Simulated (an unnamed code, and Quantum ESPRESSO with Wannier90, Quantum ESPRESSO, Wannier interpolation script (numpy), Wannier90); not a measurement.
## 1 ML Cr on Nb(001), 1 substrate layers in the unnamed code and in Quantum ESPRESSO with Wannier90

Aim: run one cell of 1 ML Cr on Nb(001), 1 substrate layers through two programs and see how far the Hall conductivities agree.

Method: PBE, plane waves, spinors with spin–orbit coupling; Wannier interpolation on the unnamed code's states, and Quantum ESPRESSO with Wannier90.

This is a report of a sequence of runs, with most program output left out.

## 1. Set-up

The cell holds 2 atoms: 1 Nb and 1 Cr. Its edges and angles: a = 3.328 Å, b = 3.328 Å, c = 15.366 Å, α = 90.0°, β = 90.0°, γ = 90.0°. pseudomorphic film on a typed substrate lattice, hard-sphere layer spacings, unrelaxed, 14 A of vacuum. Vacuum lies along c.

 

## 2. The state with spin–orbit coupling, the unnamed code

Without spin–orbit coupling the anomalous Hall conductivity of a collinear magnet vanishes, so the run uses two-component states. It also sets the energy scale for the windows of the Wannier step. With the coupling on, the direction of the moments lowers the symmetry and decides which components may be finite. A path through the zone is solved too, as a test for the model.

Starting order: parallel moments, majority spin along (0.00, 0.00, 1.00).

input.yaml

```yaml
crystal:
  lattice:
    - [3.3279, 0.0, 0.0]
    - [0.0, 3.3279, 0.0]
    - [0.0, 0.0, 15.366202]
  atoms:
    - { symbol: Nb, position: [0.0, 0.0, 0.455545] }
    - { symbol: Cr, position: [0.5, 0.5, 0.544455], spin: 2.5, spin_axis: [0.0, 0.0, 1.0] }
kpoints:
  mp_grid: { grid: [6, 6, 1] }
  band_path:
    path: [[0.0, 0.0, 0.0], [0.0, 0.5, 0.0], [0.5, 0.5, 0.0], [0.0, 0.0, 0.0]]
    npoints: 15
scf:
  occupations: { method: fermi_dirac, width: 0.05 }
  n_extra_bands: 27
  max_iter: 120
hamiltonian:
  xc: pbe
  pseudopotentials: { kind: nc_fr }
magnetization:
  noncollinear: true
  spin_orbit: true
basis:
  ecutwfc: 1020.0
output:
  write_bands: true
  eigenvalues: true
checkpoint:
  write: ck
```

Launch:

```bash
$ dft run input.yaml --threads 2 --pin off --max-ram 6144MiB --backend cpu --events-out ev --progress --plain --runs-dir out
```

Run time: 2.2 min. Hardware: 2 threads of Arm Neoverse V2, shared host; peak memory 1.9 GiB; 4.4 min of CPU time.

This step gave:

```yaml
fermi_energy: 0.3635 eV
magnetization: 1.193 μB
```

The run ends ferrimagnetic, in the typed pattern.

The cutoff lies under the one recommended for these potentials, to save time; total energies need not be converged at it.

## 3. Wannier functions

The dense sums are done on a tight-binding model made from this coarse mesh. The frozen window covers the Fermi energy, where the model has to be best; the outer window reaches high to give the trial orbitals states to project on.

Trial orbitals: Nb 5s, Nb 5p, Nb 4d, Cr 4s, Cr 4p and Cr 3d (36 spinor functions). The windows are counted from the Fermi energy of the run before: outer to 38.0 eV above it, frozen to 3.0 eV.

input.yaml, the sections that differ from step 2:

```yaml
kpoints:
  mp_grid: { grid: [6, 6, 1] }
checkpoint:
  read: ck
  post_process_only: true
output:
  wannier:
    kmesh: [4, 4, 1]
    projections:
      - { species: Nb, l: s, shell: 5 }
      - { species: Nb, l: p, shell: 5 }
      - { species: Nb, l: d, shell: 4 }
      - { species: Cr, l: s, shell: 4 }
      - { species: Cr, l: p, shell: 4 }
      - { species: Cr, l: d, shell: 3 }
    seedname: w
    disentanglement:
      window: [-4.45, 38.36]
      frozen_window: [-4.45, 3.36]
      conv_tol: 1.0e-07
      mix: 1.0
    minimise: true
    conv_tol: 1.0e-05
    max_iter: 1500
    write_tb: true
    ahc: { kmesh: [16, 16, 1], sigma_tolerance_s_per_cm: 10.0 }
# crystal, scf, hamiltonian, magnetization, basis: as in step 2
```

It took 9.8 min on 2 threads; peak memory 3.4 GiB.

Numbers from this step:

```yaml
gauge_invariant_spread: 33.80 Å²
total_spread: 40.03 Å²
line_searches_of_the_spread: 78
subspace_iterations: 1928
mean_miss_of_frozen_states_between_mesh_points: 0.01329 eV
```

The run warns that some states missed the solver's threshold; the test on the path below shows whether that reached the model.

## 4. Interpolation on dense meshes

The Berry curvature peaks sharply where spin–orbit coupling splits states near the Fermi energy, so the sum is repeated on finer meshes, and a temperature smooths the occupation step.

A script picks the subspace from the projections, lowers the spread by a short descent, and takes spin and orbital operators from the orthonormalised projections. Pairs of states closer than 0.02 eV are damped in the spin and orbital sums (the key broadening serves the optics alone). Meshes are rounded to multiples of the Wannier mesh, and the results are averaged over the point group, which imposes its zeros and equalities. The tops of the windows are set anew from the energies on the Wannier mesh. The cell holds 15.4 Å along the normal, vacuum included. Logs give S/cm of that cell; tables and results give the sheet's conductance, and components with a current or field along the normal have no meaning. The axis is that of the majority spin, which the programs print as a positive magnetization.

berry.in

```
seed = w
model = projections
fermi_energy = 0.36345
temperature = 300
threads = 2
electrons = 11
moments = -0.000 0.000 -1.040  -0.000 0.000 2.629
meshes = 48 48 1  104 104 1  156 156 1
reduce_mesh = true
outer_window = -4.45 38.01
frozen_window = -4.45 3.36
subspace_iterations = 15
spread_steps = 150
start = atomic
broadening = 0.1
plane = -0.5 -0.5 -0.0  1 0 0  0 1 0
plane_points = 61
node_window = 0.2
node_mesh = 14
tight_binding_limit = true
bands_file = bands.tsv
path = 0 0 0  0 0.5 0  0.5 0.5 0  0 0 0
check_window = 1.5
```

Launch:

```bash
$ python berry.py berry.in
```

The job ended after 22 s (2 threads; peak memory 0.42 GiB; 33 s of CPU time).

Counting electrons on the dense mesh moves the Fermi energy by -23 meV from the typed one; the mesh and smearing of the self-consistent run and the miss of the model all enter. All sums of the script use the moved value.

The model follows the run's bands within 1.5 eV of the Fermi energy to 24 meV r.m.s. and 125 meV at worst, inside the 50 and 400 meV that were set as limits.

On the meshes from coarse to fine the Hall conductance at 300 K reads -1.516, -1.387 and -0.948 e²/h. The last step changes it by about 46 %, so the sum is not converged.

On the meshes from coarse to fine the spin Hall component z:xy at 300 K reads 0.414, 0.331 and 0.259 (hbar/e) e²/h. The last step changes it by about 28 %, so the sum is not converged.

T = 300 K, mesh [156, 156, 1]. Table of anomalous Hall conductivity, xy by shift of the Fermi energy, zero at the neutral filling:

| shift of the Fermi energy (eV) | anomalous Hall conductivity, xy (e²/h) |
| --- | --- |
| -1.50 | -0.087 |
| -1.40 | 0.067 |
| -1.35 | -0.144 |
| -1.25 | 0.051 |
| -1.20 | 0.008 |
| -1.10 | 0.139 |
| -1.00 | -0.272 |
| -0.95 | -0.107 |
| -0.85 | 0.234 |
| -0.75 | 0.555 |
| -0.70 | 0.258 |
| -0.60 | 0.035 |
| -0.55 | 0.047 |
| -0.45 | -0.001 |
| -0.35 | 0.004 |
| -0.30 | -0.008 |
| -0.20 | -0.122 |
| -0.10 | -0.491 |
| -0.05 | -0.694 |
| 0.00 | -0.948 |
| 0.05 | -0.777 |
| 0.10 | -0.153 |
| 0.20 | 0.465 |
| 0.30 | 0.558 |
| 0.35 | 0.392 |
| 0.45 | -0.025 |
| 0.55 | 0.267 |
| 0.60 | 0.343 |
| 0.70 | -0.059 |
| 0.75 | 0.094 |
| 0.85 | 0.18 |
| 0.95 | 0.553 |
| 1.00 | 0.808 |
| 1.10 | 1.84 |
| 1.20 | 1.98 |
| 1.25 | 1.05 |
| 1.35 | 0.254 |
| 1.40 | 0.123 |
| 1.50 | 0.03 |

T = 300 K, mesh [156, 156, 1]. The spin Hall conductivity, z:xy by shift of the Fermi energy, zero at the neutral filling:

shift of the Fermi energy (eV), spin Hall conductivity, z:xy ((hbar/e) e²/h) and a bar from the least value:
```
    -1.50      -0.09 ########
    -1.35       0.04 ##########
    -1.20      -0.46 ##
    -1.05      -0.15 #######
    -0.95       0.09 ###########
    -0.80      -0.19 ######
    -0.65      -0.01 #########
    -0.50       0.05 ##########
    -0.35       0.05 ##########
    -0.20       0.06 ##########
    -0.05      -0.06 ########
     0.00       0.26 ##############
     0.05       0.33 ###############
     0.20       0.21 #############
     0.35       0.21 #############
     0.50       0.25 #############
     0.65       1.28 ##############################
     0.80       0.71 #####################
     0.95       0.01 ##########
     1.05      -0.34 ####
     1.20      -0.59 
     1.35       0.06 ##########
     1.50       0.19 ############
```

## 5. Self-consistent run, Quantum ESPRESSO

The second program starts from the same cell and the same pattern of moments (typed as fractions of the valence charge, somewhat larger).

Starting order: parallel moments, majority spin along (0.00, 0.00, 1.00).

scf.in

```
&control
  calculation = 'scf', prefix = 'w', outdir = './tmp', pseudo_dir = './pseudo'
/
&system
  ibrav = 0, nat = 2, ntyp = 2
  ecutwfc = 80
  occupations = 'smearing', smearing = 'fd', degauss = 0.003675
  nbnd = 55
  noncolin = .true., lspinorb = .true.
  starting_magnetization(2) = 0.268, angle1(2) = 0.0000, angle2(2) = 0.0000
/
&electrons
  conv_thr = 1e-09, mixing_beta = 0.4, mixing_mode = 'plain', electron_maxstep = 100
/
CELL_PARAMETERS angstrom
 3.32790000 0.00000000 0.00000000
 0.00000000 3.32790000 0.00000000
 0.00000000 0.00000000 15.36620200
ATOMIC_SPECIES
 Nb 1.0 Nb.upf
 Cr 1.0 Cr.upf
ATOMIC_POSITIONS crystal
 Nb 0.00000000 0.00000000 0.45554500
 Cr 0.50000000 0.50000000 0.54445500
K_POINTS automatic
 6 6 1 0 0 0
```

Launch:

```bash
$ OMP_NUM_THREADS=1 mpirun -n 2 pw.x -nk 2 -in scf.in > scf.out
```

This step gave:

```yaml
fermi_energy: 0.3639 eV
magnetization: 0, 0, 1.19 μB
absolute_magnetization: 5.09 μB
```

The run ends ferrimagnetic, in the typed pattern.

## 6. Non-self-consistent run

This interface needs every point of a uniform mesh, without symmetry, and many empty states for the outer window.

nscf.in

```
&control
  calculation = 'nscf', prefix = 'w', outdir = './tmp', pseudo_dir = './pseudo', verbosity = 'low'
/
&system
  ibrav = 0, nat = 2, ntyp = 2
  ecutwfc = 80
  occupations = 'smearing', smearing = 'fd', degauss = 0.003675
  nbnd = 176
  noncolin = .true., lspinorb = .true.
  starting_magnetization(2) = 0.268, angle1(2) = 0.0000, angle2(2) = 0.0000
  nosym = .true., noinv = .true.
/
&electrons
  conv_thr = 1e-09, mixing_beta = 0.4, mixing_mode = 'plain', electron_maxstep = 100, diago_full_acc = .true.
/
CELL_PARAMETERS angstrom
 3.32790000 0.00000000 0.00000000
 0.00000000 3.32790000 0.00000000
 0.00000000 0.00000000 15.36620200
ATOMIC_SPECIES
 Nb 1.0 Nb.upf
 Cr 1.0 Cr.upf
ATOMIC_POSITIONS crystal
 Nb 0.00000000 0.00000000 0.45554500
 Cr 0.50000000 0.50000000 0.54445500
K_POINTS crystal
16
 0.0000000000 0.0000000000 0.0000000000 0.06250000
 0.0000000000 0.2500000000 0.0000000000 0.06250000
 0.0000000000 0.5000000000 0.0000000000 0.06250000
 ... (the rest of the uniform mesh)
```

Launch:

```bash
$ OMP_NUM_THREADS=1 mpirun -n 2 pw.x -nk 2 -in nscf.in > nscf.out
```

## 7. Overlaps, projections and spin matrices

Overlaps between neighbouring points give spreads and the position operator; the spin matrices serve the spin current.

pw2wan.in

```
&inputpp
  outdir = './tmp', prefix = 'w', seedname = 'w'
  write_mmn = .true., write_amn = .true., write_spn = .true., spn_formatted = .true.
/
```

Launch:

```bash
$ OMP_NUM_THREADS=1 mpirun -n 2 pw2wannier90.x -in pw2wan.in > pw2wannier90.out
```

## 8. Wannier90

The subspace is chosen for smoothness across the zone with the frozen states kept; with no localisation steps the functions are the projections of the trial orbitals on that subspace.

w.win

```
num_wann = 36
num_bands = 160
exclude_bands = 1-16
dis_win_max = 31.23
dis_froz_max = 3.36
dis_num_iter = 100
dis_conv_tol = 1e-7
dis_mix_ratio = 0.8
num_iter = 0
conv_tol = 1e-6
conv_window = 4
num_print_cycles = 50
guiding_centres = true
spinors = true
spn_formatted = true
write_u_matrices = true
begin projections
f=0.000000,0.000000,0.455545:s;p;d
f=0.500000,0.500000,0.544455:s;p;d
end projections
begin unit_cell_cart
ang
 3.32790000 0.00000000 0.00000000
 0.00000000 3.32790000 0.00000000
 0.00000000 0.00000000 15.36620200
end unit_cell_cart
begin atoms_frac
Nb 0.00000000 0.00000000 0.45554500
Cr 0.50000000 0.50000000 0.54445500
end atoms_frac
mp_grid = 4 4 1
begin kpoints
 0.0000000000 0.0000000000 0.0000000000
 0.0000000000 0.2500000000 0.0000000000
 0.0000000000 0.5000000000 0.0000000000
 ... (the rest of the uniform mesh)
end kpoints
```

Launch:

```bash
$ OMP_NUM_THREADS=1 mpirun -n 2 wannier90.x w > wannier90.out
```

Wannier90's subspace iteration was stopped at its cap, which is common practice; the check of the interpolation is the first test of the model.

Numbers from this step:

```yaml
gauge_invariant_spread: 36.26 Å²
diagonal_spread: 0.08647 Å²
off_diagonal_spread: 28.52 Å²
total_spread: 64.87 Å²
```

Interpolated by postw90 (geninterp) along a path through the zone, the model misses the run's bands near the Fermi energy by 20 meV r.m.s. (104 meV at most).

## 9. Berry-phase sums

The same sums are made on Wannier90's model.

A script takes Wannier90's subspace and gauge as they are, with no iterations of its own, and reads the exact spin matrices. Pairs of states closer than 0.02 eV are damped in the spin and orbital sums (the key broadening serves the optics alone). Meshes are rounded to multiples of the Wannier mesh, and the results are averaged over the point group, which imposes its zeros and equalities. The cell holds 15.4 Å along the normal, vacuum included. Logs give S/cm of that cell; tables and results give the sheet's conductance, and components with a current or field along the normal have no meaning. The axis is that of the majority spin, which the programs print as a positive magnetization.

berry.in

```
seed = w
model = wannier90
reduce_mesh = true
fermi_energy = 0.36387
temperature = 300
threads = 2
electrons = 11
moments = 0.000 0.000 -1.195  -0.000 -0.000 2.881
meshes = 48 48 1  104 104 1  156 156 1
outer_window = -4.5 31.23
frozen_window = -4.5 3.36
broadening = 0.05
plane = -0.5 -0.5 -0.0  1 0 0  0 1 0
plane_points = 61
node_window = 0.2
node_mesh = 14
```

Launch:

```bash
$ python berry.py berry.in
```

Run time: 14 s. Hardware: 2 threads; peak memory 0.24 GiB.

Counting electrons on the dense mesh moves the Fermi energy by -24 meV from the typed one; the mesh and smearing of the self-consistent run and the miss of the model all enter. All sums of the script use the moved value.

The model follows the run's bands within 1.5 eV of the Fermi energy to 20 meV r.m.s. and 104 meV at worst, inside the 50 and 400 meV that were set as limits.

On the meshes from coarse to fine the Hall conductance at 300 K reads -1.625, -1.368 and -0.883 e²/h. The last step changes it by about 55 %, so the sum is not converged.

On the meshes from coarse to fine the spin Hall component z:xy at 300 K reads 0.438, 0.387 and 0.302 (hbar/e) e²/h. The last step changes it by about 28 %, so the sum is not converged.

## 10. Side by side

Potentials: norm-conserving in the unnamed code, norm-conserving in Quantum ESPRESSO (the same PseudoDojo files). Cutoffs 1020 and 1088.5 eV, self-consistent meshes 6×6×1 and 6×6×1, smearing 0.05 and 0.05 eV.

| quantity | unnamed code | Quantum ESPRESSO |
| --- | --- | --- |
| Hall conductivity, xy (e²/h) | -0.948 | -0.883 |
| spin Hall conductivity ((hbar/e) e²/h) | 0.259 | 0.302 |
| miss along the path near the Fermi energy, r.m.s. (eV) | 0.02392 | 0.0199 |

The runs together. The anomalous Hall conductivity by shift of the Fermi energy, zero at the neutral filling:

| shift of the Fermi energy (eV) | unnamed code (e²/h) | Quantum ESPRESSO (e²/h) |
| --- | --- | --- |
| -1.50 | -0.087 | -0.01 |
| -1.40 | 0.067 | 0.483 |
| -1.35 | -0.144 | 0.658 |
| -1.25 | 0.051 | 0.366 |
| -1.20 | 0.008 | 0.029 |
| -1.10 | 0.139 | -0.008 |
| -1.00 | -0.272 | 0.072 |
| -0.95 | -0.107 | 0.146 |
| -0.85 | 0.234 | 0.291 |
| -0.75 | 0.555 | 0.689 |
| -0.70 | 0.258 | 0.329 |
| -0.60 | 0.035 | 0.079 |
| -0.55 | 0.047 | 0.093 |
| -0.45 | -0.001 | 0.041 |
| -0.35 | 0.004 | 0.054 |
| -0.30 | -0.008 | 0.031 |
| -0.20 | -0.122 | -0.12 |
| -0.10 | -0.491 | -0.647 |
| -0.05 | -0.694 | -0.697 |
| 0.00 | -0.948 | -0.883 |
| 0.05 | -0.777 | -0.731 |
| 0.10 | -0.153 | -0.126 |
| 0.20 | 0.465 | 0.53 |
| 0.30 | 0.558 | 0.562 |
| 0.35 | 0.392 | 0.447 |
| 0.45 | -0.025 | 0.062 |
| 0.55 | 0.267 | 0.532 |
| 0.60 | 0.343 | 0.515 |
| 0.70 | -0.059 | 0.104 |
| 0.75 | 0.094 | -0.251 |
| 0.85 | 0.18 | -0.016 |
| 0.95 | 0.553 | 0.503 |
| 1.00 | 0.808 | 0.701 |
| 1.10 | 1.84 | 1.59 |
| 1.20 | 1.98 | 2.27 |
| 1.25 | 1.05 | 1.30 |
| 1.35 | 0.254 | 0.269 |
| 1.40 | 0.123 | 0.094 |
| 1.50 | 0.03 | -0.088 |

## 11. Summary of results

| Property | Result |
| --- | --- |
| Hall conductivity, xy, the unnamed code | -0.948 e²/h |
| Hall conductivity, xy, Quantum ESPRESSO | -0.883 e²/h |
| spin Hall conductivity, the unnamed code | 0.259 (hbar/e) e²/h |
| spin Hall conductivity, Quantum ESPRESSO | 0.302 (hbar/e) e²/h |

**Reading.** The Hall conductivities, -0.948 and -0.883, differ by 6.9 % of the larger, which lies inside the last mesh step of the sums (0.49), so no difference between the programs is shown. The spin Hall conductivities, 0.259 and 0.302, differ by 14 % of the larger, which lies inside the last mesh step of the sums (0.085), so no difference between the programs is shown. In doubt for the unnamed code: the Hall value (not converged in the mesh) and the spin Hall value (not converged in the mesh). A shift of the Fermi energy by ±0.1 eV moves the largest component of the unnamed-code model between -0.948 and -0.153 e²/h, so doping, disorder or another functional can change it much. In doubt for Quantum ESPRESSO: the Hall value (not converged in the mesh) and the spin Hall value (not converged in the mesh). Over the scan the two curves (xy) lie furthest apart at a shift of -1.35 eV (-0.144 against 0.658), which is 33 % of the larger curve's peak. Both models are summed by one script on like meshes, so this tests the states and the Wannier functions, not the sum. The spin operators differ too: projected for the unnamed code, exact for Quantum ESPRESSO. The self-consistent runs give net moments of 1.19 and 1.19 μB a cell. In the results only the spin Hall component with the spin along the moments is given; where spin–orbit splittings are small, it also hangs on the damping of close pairs (0.02 eV here). Only the intrinsic part is computed; wherever there are carriers, scattering adds side-jump and skew parts of either sign. The typed magnetic state was kept; it was not shown to be the lowest, and a real sample may order otherwise. The atoms were not relaxed.

[Logs and program files are shortened in this print: banners, set-up blocks, solver, clock and traceback lines can be left out without a mark of their own.]

[Logs are printed without paths, hosts, clocks, repeated set-up lines and the standing remarks that a program may print on its own settings, such as how far it seeks lower states.]

[Hosts, paths, dates, database ids (printed as entryN), source tags and the programs' standing remarks are cut or masked in the printed files.]

[Where a cell is said to come from a database of computed structures, the database is the Materials Project.]

[Lattice constants of own cells that a recipe calls measured were typed without a cited source.]

[This study's Quantum ESPRESSO runs used version 7.5.]
